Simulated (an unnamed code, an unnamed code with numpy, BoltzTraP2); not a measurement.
## RbTlF2 (invented, alpha-NaFeO2 type): Seebeck coefficient, 600 K against p-type doping, fitted and tested on a withheld row

System: RbTlF2 (invented, alpha-NaFeO2 type), 1 Rb, 1 Tl and 2 F in the cell, space group R-3m. Cell as run: a = 7.021, b = 7.021, c = 7.021 Å, angles 33.4, 33.4, 33.4°, 4 atoms. From the study “Carriers in RbTlF2 (invented, alpha-NaFeO2 type)”.

Method: DFT PBE, scalar-relativistic, plane waves, PAW (unnamed code). Settings shared by all rows: cutoff 420 eV. Semilocal functionals usually give gaps that are too small, and light masses that are too light along with them. Spin–orbit coupling is left out, which can shift and split bands of the heavier elements. The structure was built on a prototype and is not known to exist; its stability against other structures was not tested.

Boltzmann transport in rigid bands with a constant relaxation time, without phonon drag. Mean of the diagonal.

Computed values, one withheld:

```tsv
p-type doping (cm⁻³)	Seebeck coefficient, 600 K (μV/K)
1.000e17	1023.6
1.000e18	?
3.000e18	730.5
1.000e19	626.7
3.000e19	532.0
1.000e20	428.2
3.000e20	333.4
1.000e21	229.1
```

What Seebeck coefficient, 600 K should the row at p-type doping = 1.000e18 cm⁻³ hold? Fit a suitable law to the other rows.

**Law.** For a non-degenerate semiconductor the Seebeck coefficient moves by (k/e) ln 10 = 198 μV/K for each decade of carriers, a straight line in log10 n. Only rows with |S| over 200 μV/K (a picked bound, near the onset of degeneracy) and past any maximum of |S| are used. In symbols, S = c0 + c1 log10 n, with Seebeck coefficient, 600 K in μV/K.

**Fit.** Least squares on 7 rows: the means are 19.3473 for log10 n and 557.643 for the value; the sums about the means are Sxx = 10.8383 and Sxy = -2152.29. So c1 = Sxy/Sxx = -198.581 and c0 = 557.643 − c1 × 19.3473 = 4399.64.

```tsv
p-type doping (cm⁻³)	log10 n	computed	fit	computed − fit
1.000e17	17	1023.6	1023.76	-0.16
3.000e18	18.477	730.5	730.46	0.04
1.000e19	19	626.7	626.60	0.10
3.000e19	19.477	532.0	531.88	0.12
1.000e20	20	428.2	428.02	0.18
3.000e20	20.477	333.4	333.30	0.10
1.000e21	21	229.1	229.44	-0.34
```

The slope is -199 μV/K a decade, 100 % of the non-degenerate 198.

**Prediction.** At p-type doping = 1.000e18 cm⁻³, log10 n = 18, so the law predicts 825.18 μV/K. The computed value is 825.1 μV/K, 0.08 below the prediction (under 0.1 % of it). The row lies between fitted rows, so this is an interpolation. The miss is smaller than the rms residual of the fit, 0.17.

Measured cost of this study's runs, whether or not they are used above (unnamed code, PBE, RbTlF2, 4 atoms, cutoff 420 eV), all on 2 threads of Intel Xeon Platinum 8488C (Sapphire Rapids), shared host:

| run | k-mesh | dense mesh | runs | wall time |
| --- | --- | --- | --- | --- |
| SCF | 6×6×6 | – | 1 | 1.1 s |
| cell relaxation | 9×9×9 | – | 2 | 8.7 to 21 s each |
| SCF | 9×9×9 | – | 1 | 3.8 s |
| SCF, dense-mesh levels and bands, from a saved state | 9×9×9 | 18×18×18 | 1 | 17 s |
| SCF and states at listed k-points, from a saved state | 9×9×9 | – | 3 | 3.3 to 7.7 s each |

[Launcher and loader lines and one remark on files are left out of these logs.]

[Logs are printed without paths, hosts, clocks, repeated set-up lines and the standing remarks that a program may print on its own settings, such as how far it seeks lower states.]

[Hosts, paths, dates, database ids (printed as entryN), source tags and the programs' standing remarks are cut or masked in the printed files.]
